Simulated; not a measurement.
## 1T-SnS2 bilayer, AB: dipole of the cell against applied field, fitted and tested on a withheld row

System: 1T-SnS2 bilayer, AB, 4 S and 2 Sn in the cell. Cell as run: a = 3.666, b = 3.666, c = 26.906 Å, angles 90.0, 90.0, 120.0°, 6 atoms. From the study “1T-SnS2 bilayer (AB) in a perpendicular field”.

Method: plane-wave DFT, PBE-D3(BJ), built-in PAW (set soft_1); response to a field along the normal, atoms held; PAW set soft_1. The program's warnings: xc potential rough in thin density. Semilocal functionals give gaps that are too small, and excitons are not included. The field series itself is without spin-orbit coupling.

The table, with one value held back:

```csv
applied field (V/Å),dipole of the cell (e·Å)
-0.05,-0.0309
0,0.0000
0.05,0.0309
0.1,0.0619
0.2,0.1238
0.3,?
```

**Question.** Choose a law, fit it, and give the withheld dipole of the cell (applied field = 0.3 V/Å).

**Law.** In a weak field the induced dipole is proportional to the field, so the points should lie on a straight line whose intercept is the permanent dipole. In symbols, p = c0 + c1 F, with dipole of the cell in e·Å.

**Fit.** Least squares on 5 rows: the means are 0.06 for F and 0.03714 for the value; the sums about the means are Sxx = 0.037 and Sxy = 0.022898. So c1 = Sxy/Sxx = 0.618865 and c0 = 0.03714 − c1 × 0.06 = 8.1081e-6.

```csv
applied field (V/Å),computed,fit,computed − fit
-0.05,-0.0309,-0.03094,0.00004
0,0.0000,0.00001,-0.00001
0.05,0.0309,0.03095,-0.00005
0.1,0.0619,0.06189,0.00001
0.2,0.1238,0.12378,0.00002
```

The slope, 0.619 e Å²/V, is the response of the cell; times 14.40 eV Å it is a polarisability volume α of 8.91 Å³. Over the cell's area of 11.64 Å², 4πα/A = 9.62 Å, which in a slab model is d (1 − 1/ε).

**Prediction.** At applied field = 0.3 V/Å the law predicts 0.18567 e·Å. The computed value is 0.1857 e·Å, within one unit of its last digit of the prediction. The row lies beyond the fitted rows, so this is an extrapolation. The miss is of the size of the rounding of the printed values.

Wall times in the study that this comes from, which may hold more runs than are used here (PBE-D3(BJ), SnS2, 6 atoms, k-mesh 18×18×1, cutoff 420 eV), all on 4 threads of Arm Neoverse V1, shared host:

| run | runs | wall time |
| --- | --- | --- |
| SCF, bands and DOS | 2 | 31 to 32 s each |
| SCF and bands | 4 | 20 to 21 s each |

[Logs are printed without paths, hosts, clocks, repeated set-up lines and the standing remarks that a program may print on its own settings, such as how far it seeks lower states.]

[Hosts, paths, dates, database ids (printed as entryN), source tags and the programs' standing remarks are cut or masked in the printed files.]

[Maps of the electrostatic potential energy from the program leave out the sawtooth potential of an applied field or a dipole correction, so their vacuum need not be flat; planar profiles and work functions include it.]
